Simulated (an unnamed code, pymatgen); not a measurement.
# InGaAg2W2S2: calculated diffraction lines

Space group C2 (no. 5), a = 8.1067 Å, b = 13.5276 Å, c = 3.2174 Å, β = 113.31°.

```
site  atom       x       y       z
  4c     W  0.1697  0.8579  0.6697
  2b    In     1/2  0.9289     1/2
  2b    Ag     1/2  0.5441     1/2
  2a    Ag     1/2  0.7447       0
  2a    Ga       0  0.7328       0
  4c     S  0.2093  0.6713  0.7089
```

The structure is made up (other elements in a known structure type) and was relaxed with DFT (PBE) in that symmetry; it need not be stable.

Give the powder pattern for neutrons of λ = 1.494 Å (absorption by In left out), 2θ from 2° to 35° (all lines; no thermal factor).

```csv
2θ (°),d (Å),I,hkl
12.681,6.7638,95.6,020
13.153,6.5224,32.3,110
22.335,3.8569,30.4,130
23.153,3.7224,41.3,200
25.522,3.3819,4.7,040
26.483,3.2612,3.9,220
27.614,3.1300,33.9,1 1 -1
29.289,2.9547,1.3,001
29.316,2.9520,1.3,2 0 -1
32.030,2.7076,100.0,021
32.055,2.7056,100.0,2 2 -1
33.144,2.6190,3.7,1 3 -1
34.167,2.5428,47.7,150
34.726,2.5031,98.4,240
```

The strongest lines are 021 at 32.03°, 2 2 -1 at 32.05° and 240 at 34.73°. Calculated with pymatgen: kinematic powder neutron diffraction, constant wavelength, bound coherent scattering lengths of natural elements, Lorentz factor 1/(sin² θ cos θ), nuclear scattering alone.

Run times and hardware (InGaAg2W2S2), all on 4 threads of Arm Neoverse N1, shared host:

| program | run | level | atoms | k-mesh | cutoff | wall time |
| --- | --- | --- | --- | --- | --- | --- |
| pymatgen | neutron powder pattern | – | – | – | – | 1.8 s |
| unnamed code | cell relaxation | PBE | 8 | 5×5×7 | 420 eV | 18 min |

[Logs are printed without paths, hosts, clocks, repeated set-up lines and the standing remarks that a program may print on its own settings, such as how far it seeks lower states.]

[A formula made up here can match a known compound.]
